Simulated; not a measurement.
# Hf2NS2 MXene bilayer (AA) in a perpendicular field, part 2 of 4

Aim: how the Hf2NS2 MXene bilayer (AA) screens a field along its normal, and what the field does to its bands. A positive field points along +c.

Plane-wave DFT, r2SCAN-D4, built-in PAW (the session's first sound run).

So far. Step 2 (Relaxing the slab): The lattice constant a goes from 3.217 to 3.396 Å.

**3. Atoms held, field 0**

A sawtooth potential applies the field, turning back in the middle of the vacuum. With the dipole correction the typed value is the field outside the slab. The induced dipole is small, so the SCF threshold is tight.

The cell differs from the one that the last finished run ended in (c 61.997 → 32.407 Å).

input.yaml

```yaml
crystal:
  lattice:
    - [3.3960606037, 0.0, 0.0]
    - [-1.6980303019, 2.9410747556, 0.0]
    - [0.0, 0.0, 32.4069695057]
  atoms:
    - { symbol: S, position: [0.3333333333, 0.6666666667, 0.2777180384] }
    - { symbol: Hf, position: [0.6666666667, 0.3333333333, 0.3251997624] }
    - { symbol: "N", position: [0.0, 0.0, 0.3644736835] }
    - { symbol: Hf, position: [0.3333333333, 0.6666666667, 0.4038480333] }
    - { symbol: S, position: [0.6666666667, 0.3333333333, 0.4512942633] }
    - { symbol: S, position: [0.3333333333, 0.6666666667, 0.5487057367] }
    - { symbol: Hf, position: [0.6666666667, 0.3333333333, 0.5961519667] }
    - { symbol: "N", position: [0.0, 0.0, 0.6355263165] }
    - { symbol: Hf, position: [0.3333333333, 0.6666666667, 0.6748002376] }
    - { symbol: S, position: [0.6666666667, 0.3333333333, 0.7222819616] }
kpoints:
  mp_grid: { grid: [18, 18, 1] }
  band_path:
    path: [[0, 0, 0], [0.5, 0, 0], [0.33333333, 0.33333333, 0], [0, 0, 0]]
    npoints: 16
hamiltonian:
  xc: r2scan
  dispersion: d4
scf:
  occupations: { method: fermi_dirac, width: 0.05 }
  convergence: { dr2_threshold: 1.0e-10 }
efield:
  axis: 3
  dipole_correction: true
  ramp_position: 0.97
  ramp_width: 0.06
  amplitude: 0
output:
  dos: { projected: true, e_range: [-6, 5] }
  bader: true
  write_potential: true
  write_density: true
  volumetric_format: npy
  elf: true
```

Run with:

```sh
> dft run input.yaml --threads 4 --pin off --max-ram 12288MiB --backend cpu --events-out ev --progress --plain --runs-dir out
```

Numbers of over 12 decimals in the logs are rounded to 6 here.

What it wrote:

```text
[...]
Crystal: 10 atoms, lattice volume = 323.683 Å³
Basis set: ecut = 500 eV, 8243 PW (Γ), exchange–correlation on 100×100×960 points (64 copies of the dense FFT grid, shifted against one another)
Bands: 83, of which v1, the nominal top of the filled ones, is band 69 counted from 1 (68 counted from 0)
Symmetry: 6 space group operations
k-points: 37 of 324 (time reversal used)
[...]
SCF iter   1: F=—  HF=-67343.287542 eV  |F-HF|=—  |Δ(HF+E_count)|=         —  Δρ=5.76e-3  dr2=2.14e-1  dr2_τ=3.12e-1  ethr=1.77e-3  p=0.000 e·Å  D=2.28e-13 V/Å  ΔV_dip=-0.00 eV  dr2_dipole=7.16e-6  V_vac-E_F(+/−)=5.66/5.67 eV  ⟨swp⟩=7.4  Hψ=12642  notcnv=0  defer=130
efield: sawtooth ramp at fractional position 0.9700 (set: `efield.ramp_position`, or a place that a band, a saddle search or an elastic batch's reference lends), width 0.0600; the density the first Hamiltonian is built on has a dipole p = 0.000 e·Å; the dipole correction subtracts the counter field D = 2.28e-13 V/Å, which shifts the + side's vacuum level by -0.00 eV against the − side's; the planar-averaged density in the ramp window peaks in size at 1.8e-5 e/Å³
[...]
SCF iter   2: F=—  HF=-67343.553107 eV  |F-HF|=—  |Δ(HF+E_count)|=   2.66e-1  Δρ=6.40e-3  dr2=1.23e-1  dr2_τ=1.69e-2  ethr=1.55e-4  p=-0.000 e·Å  D=-2.30e-5 V/Å  ΔV_dip=0.00 eV  dr2_dipole=9.74e-6  V_vac-E_F(+/−)=5.65/5.65 eV  ⟨swp⟩=3.3  Hψ=6642  notcnv=0  defer=243
[...]
SCF iter  12: F=-67343.396236 eV  HF=-67343.396236 eV  |F-HF|=3.35e-10  |Δ(HF+E_count)|=  3.49e-10  Δρ=1.05e-7  dr2=2.36e-11  dr2_τ=1.81e-12  ethr=1.00e-12  p=0.000 e·Å  D=3.92e-10 V/Å  ΔV_dip=-0.00 eV  dr2_dipole=2.26e-15  V_vac-E_F(+/−)=5.61/5.61 eV  ⟨swp⟩=12.1  Hψ=11138  notcnv=0
SCF 1 converged in 12 iterations: F = -67343.396236 eV  dr2 = 2.36e-11
[...]
NSCF: frozen V_eff on 49 k-points
efield: sawtooth ramp at fractional position 0.9700 (kept from the solve that this one continues, or follows in the run), width 0.0600; the density the first Hamiltonian is built on has a dipole p = 0.000 e·Å; the dipole correction subtracts the counter field D = 3.92e-10 V/Å, which shifts the + side's vacuum level by -0.00 eV against the − side's; the planar-averaged density in the ramp window peaks in size at 4.0e-7 e/Å³
[...]
SCF converged after 12 iterations
Free energy (F): -67343.396236 eV
[...]
Internal energy: -67343.374871 eV  (E = F + TS)
E sigma→0 (E₀):  -67343.385554 eV
Entropy (-TS):   -0.021365 eV (-2.137 meV/atom)
Fermi energy:    4.863658 eV
Dipole field:    D = -0.000000 V/Å  (p = -0.000000 e·Å, saw-weighted, corrected)
Work function:   Φ+ = 5.6119 eV   Φ− = 5.6119 eV
Levels:          The Fermi level and band energies are counted from a zero that moves with the ramp; work functions are not
[...]
--- Band table (eV; the first three rows and the last of 37) ---
  k-point 0: bands = [... 65 lower, 3.7437, 3.7753, 3.7753, 5.5316, 5.5316, 5.5387, 5.5387, 5.8942, ... 10 higher]
  k-point 1: bands = [... 65 lower, 3.4692, 3.6170, 3.6498, 5.4927, 5.5165, 5.6784, 5.6895, 5.9636, ... 10 higher]
  k-point 2: bands = [... 65 lower, 3.2210, 3.3520, 3.3877, 5.2220, 5.2811, 6.0044, 6.0204, 6.2052, ... 10 higher]
  k-point 36: bands = [... 65 lower, 1.6084, 1.7247, 1.7247, 6.4227, 6.4227, 6.4589, 6.4589, 7.0358, ... 10 higher]
--- Bader charges: 10 sites ---
  site symbol  charge [e]  shift [e]
     0      S     -1.0944     0.0003
     1     Hf      2.0863     0.0007
     2      N     -1.9804     0.0007
     3     Hf      2.0829     0.0006
     4      S     -1.0945     0.0003
     5      S     -1.0945     0.0003
     6     Hf      2.0829     0.0006
     7      N     -1.9804     0.0007
     8     Hf      2.0863     0.0007
     9      S     -1.0943     0.0003
  estimated error of the sums over rays = 8.8e-4 e
```

Run time: 2.4 min. Hardware: 4 threads of Arm Neoverse V1, shared host; peak memory 2.3 GiB.

Reading the cycles: dr2 is the Hartree energy of the density residual (eV), the measure of convergence; HF is the Harris–Foulkes estimate of the energy, which meets the free energy F at convergence.

This step gave:

```yaml
energy_at_zero_smearing: -67343.3856 eV
work_function_upper_face: 5.612 eV
dipole_along_the_normal: -8.92e-8 e·Å
```

Running mean over a fixed 2.6 Å (it still follows the layers) of the planar mean; the ramp of the sawtooth is left out. The electron's electrostatic potential energy less the Fermi level by z:

z (Å), electron's electrostatic potential energy less the Fermi level (eV) and a bar from the least value:
```
        4       5.61 ##############################
        5       5.61 ##############################
        6       5.59 ##############################
        7       5.06 #############################
        8       1.07 #####################
        9      -4.23 ###########
       10      -8.98 #
       11      -9.61 
       12      -9.73 
       13      -9.41 #
       14      -8.01 ###
       15      -2.01 ###############
       16       1.77 ######################
       17      -0.15 ###################
       18      -5.68 ########
       19      -9.15 #
       20      -9.68 
       21      -9.71 
       22      -9.28 #
       23      -6.86 ######
       24      -0.89 #################
       25       3.82 ##########################
       26       5.53 ##############################
       27       5.61 ##############################
       28       5.61 ##############################
       29       5.61 ##############################
```

The density of states has structure finer than the step of the table below, so its rows give means over 0.25 eV, whole bins alone (the curve runs from -6 to 1.99 eV). Peaks (eV: height): -5.670: 12.5, -5.200: 30.1, -4.810: 15.1, -4.480: 14.0, -4.320: 38.9, -3.240: 13.0, -2.610: 12.7.

Table of density of states by energy, zero at the Fermi level; means over each step:

energy (eV), density of states (states/eV a cell) and a bar:
```
    -5.75        8.1 #################
    -5.50        4.8 #########
    -5.25       13.9 ##############################
    -5.00        4.0 ########
    -4.75        7.4 ###############
    -4.50        7.8 ################
    -4.25        8.8 ###################
    -4.00        3.1 ######
    -3.75        6.6 ##############
    -3.50        7.0 ###############
    -3.25        8.7 ##################
    -3.00        8.9 ###################
    -2.75       10.2 ######################
    -2.50       10.9 #######################
    -2.25        7.3 ###############
    -2.00        3.8 #######
    -1.75        2.1 ###
    -1.50        1.0 #
    -1.25        0.6 
    -1.00        1.4 ##
    -0.75        1.6 ##
    -0.50        1.8 ###
    -0.25        2.0 ###
     0.00        2.2 ####
     0.25        2.6 #####
     0.50        2.5 ####
     0.75        2.0 ###
     1.00        2.7 #####
     1.25        2.4 ####
     1.50        2.4 ####
     1.75        3.4 ######
```

Projected DOS per atom over height of the atomic layer and energy from the Fermi level. Layers: S Hf N Hf S S Hf N Hf S from below.

Ten even steps from '0' (0.03 states/eV) to '9' (3.38 states/eV), each cell a mean:
```
0202002020
0101001010
0101001010
0101001010
0101001010
0101001010
0000000000
0000000000
0000000000
0000000000
1000110001
3000330003
5111551115
4101551014
4101441014
4101221014
1000110001
4211331124
2111331112
0292112920
0020000200
0141001410
```
Columns: height of the atomic layer (Å) from 9 to 23.4 (not evenly spaced); rows upwards: energy from the Fermi level (eV) from -5.96 to 1.96.

Electronic bands along the path, in eV, zero at the Fermi level:

```
  point  band 65  band 66  band 67  band 68  band 69  band 70  band 71  band 72
      Γ    -1.12    -1.12    -1.09    -1.09     0.67     0.67     0.68     0.68
halfway    -2.34    -2.29    -2.00    -1.95    -0.56    -0.42     1.99     2.04
      M    -2.65    -2.58    -2.19    -2.12    -1.20    -1.11     1.74     1.87
halfway    -3.15    -3.06    -2.80    -2.63    -0.09    -0.01     2.56     2.67
      K    -3.26    -3.26    -3.14    -3.14     1.56     1.56     1.60     1.60
halfway    -2.72    -2.68    -2.41    -2.32     0.38     0.60     0.79     0.81
      Γ    -1.12    -1.12    -1.09    -1.09     0.67     0.67     0.68     0.68
```

Electrostatic potential energy in the ca plane at fractional y = 0.333, with atoms of Hf and S within 0.2 Å of it. With pseudopotentials it is smooth inside the atoms' cores, unlike the true potential.

Ten even steps from '0' (-33 eV) to '9' (10 eV), each cell a mean:
```
99999999999999999999886423578877776557999999
99999999999999999999874000268888862003899999
99999999999999999999862000057888850111799999
99999999999999999999873000157888861002799999
99999999999999999999885201478888875226899999
99999999999999999999887655788876778788999999
99999999999999999998788888888765578999999998
99999999999999999998788888888765578999999998
99999999999999999998888777888766678899999998
```
Columns run along c (16.0 Å, from fractional 0.05 to 0.55 of the cell; values clipped at the 3rd and 97th percentile), rows up along a (3.4 Å). Atoms in or near the plane, at fractional coordinates: Hf at (0.33, 0.67), S at (0.45, 0.67).

ELF in the ca plane at fractional y = 0.333, with atoms of Hf and S within 0.2 Å of it. It is the smooth field of the valence electrons, not physical close to the nuclei.

Ten even steps from '0' (0.00) to '9' (0.91), each cell a mean:
```
00000000000000000245642354223211268999730135
00000000000000000011213798511212588679961001
00000000000000000000015989721224685129971000
00000000000000000001114899721223686349971001
00000000000000000123422577312211478889840023
00000000000000002357763222134211147887510257
00000000000000013678886311465312112432100478
00000000000000014688887422466312211210001578
00000000000000012578875211255211125665200368
```
Columns run along c (16.0 Å, from fractional 0.05 to 0.55 of the cell), rows up along a (3.4 Å). Atoms in or near the plane, at fractional coordinates: Hf at (0.33, 0.67), S at (0.45, 0.67).

Valence density in the ca plane at fractional y = 0.333, with atoms of Hf and S within 0.2 Å of it. It is the smooth field of the valence electrons, not physical close to the nuclei.

Values in e/Å³, 5 rows by 16 columns, each cell a mean:
```
 0  0  0  0  0  0  0  5  1  0  0  1  0  0  0  1
 0  0  0  0  0  0  1 20  3  0  0  1  1  0  0  4
 0  0  0  0  0  0  0  5  1  0  0  1  0  0  0  1
 0  0  0  0  0  0  0  0  0  0  0  0  0  0  0  0
 0  0  0  0  0  0  0  0  0  0  0  0  0  0  0  0
```
Columns run along c (16.0 Å, from fractional 0.10 to 0.59 of the cell), rows up along a (3.4 Å). Atoms in or near the plane, at fractional coordinates: Hf at (0.33, 0.67), S at (0.45, 0.67).

The work function of the upper face is 5.61 eV.

**4. Single point, field 0.1 V/Å**

input.yaml: that of step 3 with these lines changed.

```diff
@@ -30,8 +30,6 @@
   dipole_correction: true
-  ramp_position: 0.97
-  ramp_width: 0.06
-  amplitude: 0
+  ramp_position: 0.9614
+  ramp_width: 0.0771
+  amplitude: 0.1
 output:
-  dos: { projected: true, e_range: [-6, 5] }
-  bader: true
   write_potential: true
@@ -39,2 +37 @@
   volumetric_format: npy
-  elf: true
```

What it wrote:

```text
[...]
Crystal: 10 atoms, lattice volume = 323.683 Å³
Basis set: ecut = 500 eV, 8243 PW (Γ), exchange–correlation on 100×100×960 points (64 copies of the dense FFT grid, shifted against one another)
Bands: 83, of which v1, the nominal top of the filled ones, is band 69 counted from 1 (68 counted from 0)
Symmetry: 6 space group operations
k-points: 37 of 324 (time reversal used)
[...]
k-point 0: bands = [... 65 lower, 3.7429, 3.7759, 3.7759, 5.5312, 5.5312, 5.5389, 5.5389, 5.8939, ... 10 higher]
  k-point 1: bands = [... 65 lower, 3.4698, 3.6162, 3.6503, 5.4924, 5.5165, 5.6780, 5.6896, 5.9633, ... 10 higher]
  k-point 2: bands = [... 65 lower, 3.2211, 3.3513, 3.3882, 5.2217, 5.2811, 6.0040, 6.0205, 6.2050, ... 10 higher]
  k-point 36: bands = [... 65 lower, 1.6265, 1.7234, 1.7258, 6.4220, 6.4229, 6.4565, 6.4613, 7.0356, ... 10 higher]
[key lines of the parts left out:]
SCF converged after 13 iterations
Free energy (F): -67343.400691 eV
Fermi energy:    4.863521 eV
Dipole field:    D = 0.049799 V/Å  (p = 0.089079 e·Å, saw-weighted, corrected)
```

Elapsed: 2.1 min, on 4 threads; peak memory 2.2 GiB.

The dipole is 0.0891 e·Å.

**5. Single point, field -0.1 V/Å**

input.yaml: that of step 4 with these lines changed.

```diff
@@ -32,3 +32,3 @@
   ramp_width: 0.0771
-  amplitude: 0.1
+  amplitude: -0.1
 output:
```

What it wrote:

```text
[...]
Crystal: 10 atoms, lattice volume = 323.683 Å³
Basis set: ecut = 500 eV, 8243 PW (Γ), exchange–correlation on 100×100×960 points (64 copies of the dense FFT grid, shifted against one another)
Bands: 83, of which v1, the nominal top of the filled ones, is band 69 counted from 1 (68 counted from 0)
Symmetry: 6 space group operations
k-points: 37 of 324 (time reversal used)
[...]
k-point 0: bands = [... 65 lower, 3.7428, 3.7758, 3.7758, 5.5310, 5.5310, 5.5388, 5.5388, 5.8937, ... 10 higher]
  k-point 1: bands = [... 65 lower, 3.4697, 3.6160, 3.6502, 5.4923, 5.5163, 5.6778, 5.6894, 5.9631, ... 10 higher]
  k-point 2: bands = [... 65 lower, 3.2209, 3.3512, 3.3880, 5.2216, 5.2809, 6.0038, 6.0203, 6.2048, ... 10 higher]
  k-point 36: bands = [... 65 lower, 1.6263, 1.7233, 1.7256, 6.4218, 6.4227, 6.4563, 6.4612, 7.0354, ... 10 higher]
[key lines of the parts left out:]
SCF converged after 13 iterations
Free energy (F): -67343.400691 eV
Fermi energy:    4.863359 eV
Dipole field:    D = -0.049799 V/Å  (p = -0.089079 e·Å, saw-weighted, corrected)
```

Elapsed: 2.1 min, on 4 threads; peak memory 2.3 GiB; 8.1 min of CPU time.

The dipole is -0.0891 e·Å.

**6. Single point, field 0.5 V/Å**

input.yaml: that of step 5 with these lines changed.

```diff
@@ -30,5 +30,5 @@
   dipole_correction: true
-  ramp_position: 0.9614
-  ramp_width: 0.0771
-  amplitude: -0.1
+  ramp_position: 0.911
+  ramp_width: 0.178
+  amplitude: 0.5
 output:
```

What it wrote:

```text
[...]
Crystal: 10 atoms, lattice volume = 323.683 Å³
Basis set: ecut = 500 eV, 8243 PW (Γ), exchange–correlation on 100×100×960 points (64 copies of the dense FFT grid, shifted against one another)
Bands: 83, of which v1, the nominal top of the filled ones, is band 69 counted from 1 (68 counted from 0)
Symmetry: 6 space group operations
k-points: 37 of 324 (time reversal used)
[...]
k-point 0: bands = [... 65 lower, 3.7261, 3.7838, 3.7838, 5.5213, 5.5213, 5.5385, 5.5385, 5.8856, ... 10 higher]
  k-point 1: bands = [... 65 lower, 3.4786, 3.6002, 3.6575, 5.4838, 5.5146, 5.6683, 5.6890, 5.9552, ... 10 higher]
  k-point 2: bands = [... 65 lower, 3.2224, 3.3366, 3.3948, 5.2142, 5.2780, 5.9943, 6.0198, 6.1967, ... 10 higher]
  k-point 36: bands = [... 65 lower, 1.6931, 1.7138, 1.7264, 6.4105, 6.4168, 6.4459, 6.4687, 7.0280, ... 10 higher]
[key lines of the parts left out:]
SCF converged after 18 iterations
Free energy (F): -67343.507600 eV
Fermi energy:    4.858155 eV
Dipole field:    D = 0.249050 V/Å  (p = 0.445497 e·Å, saw-weighted, corrected)
```

The job ended after 2.4 min (4 threads; peak memory 2.3 GiB; 9.5 min of CPU time).

The dipole is 0.445 e·Å.

**7. Single point, field -0.3 V/Å**

input.yaml: that of step 6 with these lines changed.

```diff
@@ -30,6 +30,8 @@
   dipole_correction: true
-  ramp_position: 0.911
-  ramp_width: 0.178
-  amplitude: 0.5
+  ramp_position: 0.9592
+  ramp_width: 0.0816
+  amplitude: -0.3
 output:
+  dos: { projected: true, e_range: [-6, 5] }
+  bader: true
   write_potential: true
@@ -37 +39,2 @@
   volumetric_format: npy
+  elf: true
```

What it wrote:

```text
[...]
Crystal: 10 atoms, lattice volume = 323.683 Å³
Basis set: ecut = 500 eV, 8243 PW (Γ), exchange–correlation on 100×100×960 points (64 copies of the dense FFT grid, shifted against one another)
Bands: 83, of which v1, the nominal top of the filled ones, is band 69 counted from 1 (68 counted from 0)
Symmetry: 6 space group operations
k-points: 37 of 324 (time reversal used)
[...]
--- Bader charges: 10 sites ---
  site symbol  charge [e]  shift [e]
     0      S     -1.0815     0.0003
     1     Hf      2.0885     0.0006
     2      N     -1.9793     0.0007
     3     Hf      2.0834     0.0006
     4      S     -1.0940     0.0003
     5      S     -1.0949     0.0003
     6     Hf      2.0824     0.0007
     7      N     -1.9815     0.0007
     8     Hf      2.0841     0.0007
     9      S     -1.1072     0.0003
  estimated error of the sums over rays = 8.9e-4 e
[key lines of the parts left out:]
SCF converged after 15 iterations
Free energy (F): -67343.436325 eV
Fermi energy:    4.861691 eV
Dipole field:    D = -0.149410 V/Å  (p = -0.267262 e·Å, saw-weighted, corrected)
```

It took 2.6 min on 4 threads; peak memory 2.3 GiB.

The dipole is -0.267 e·Å.

(Part 2 of 4 ends here.)

[Logs are printed without paths, hosts, clocks, repeated set-up lines and the standing remarks that a program may print on its own settings, such as how far it seeks lower states.]

[Hosts, paths, dates, database ids (printed as entryN), source tags and the programs' standing remarks are cut or masked in the printed files.]

[Maps of the electrostatic potential energy from the program leave out the sawtooth potential of an applied field or a dipole correction, so their vacuum need not be flat; planar profiles and work functions include it.]

[The density of states shown here was stored with 400 of the rows of the run's finer table, so its peaks can read low, often by over a quarter, or be missed, and its means over a window can be off by a tenth or more.]
